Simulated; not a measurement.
# Calculated records

```
! title: Phonons of Cr3SbC antiperovskite
! method: DFT PBE, scalar-relativistic, plane waves, PAW
! program: unnamed code
! settings of one run: cutoff 420 eV, 6×6×6 k-mesh, Gaussian occupations, smearing width 0.15 eV, collinear spin, 2×2×2 q-mesh, starting moments 0 1.11 1.11 1.11 0 μB
! cost: 5 runs, 15 min in all on 4 threads of Arm Neoverse V1, shared host (the runs of this entry)
! notes: The structure was built from a prototype and need not be the compound’s stable phase. The run is spin-polarised, with a total moment of 0.72 μB a cell (absolute 4.47). The program’s warnings: magnetic order settling ended and vibrations at or below zero. The structure is a hand-built model. The structure was built by hand as an ordered model, and its stability against other phases was not tested.
! phonon run of the rows without a label of their own: PBE, q 2×2×2, k 6×6×6
! softest mode on the q mesh: -95 cm⁻¹ at q = (0.5, 0.5, 0.5)
! highest frequency, solved or plainly interpolated: 656 cm⁻¹
CELL_PARAMETERS angstrom
3.96848 0.00000 0.00000
0.00000 3.96848 0.00000
0.00000 0.00000 3.96848
ATOMIC_POSITIONS crystal
Sb 0.00000 0.00000 0.00000
Cr 0.50000 0.50000 0.00000
Cr 0.50000 0.00000 0.50000
Cr 0.00000 0.50000 0.50000
C 0.50000 0.50000 0.50000
```

[Logs are printed without paths, hosts, clocks, repeated set-up lines and the standing remarks that a program may print on its own settings, such as how far it seeks lower states.]

[Hosts, paths, dates, database ids (printed as entryN), source tags and the programs' standing remarks are cut or masked in the printed files.]
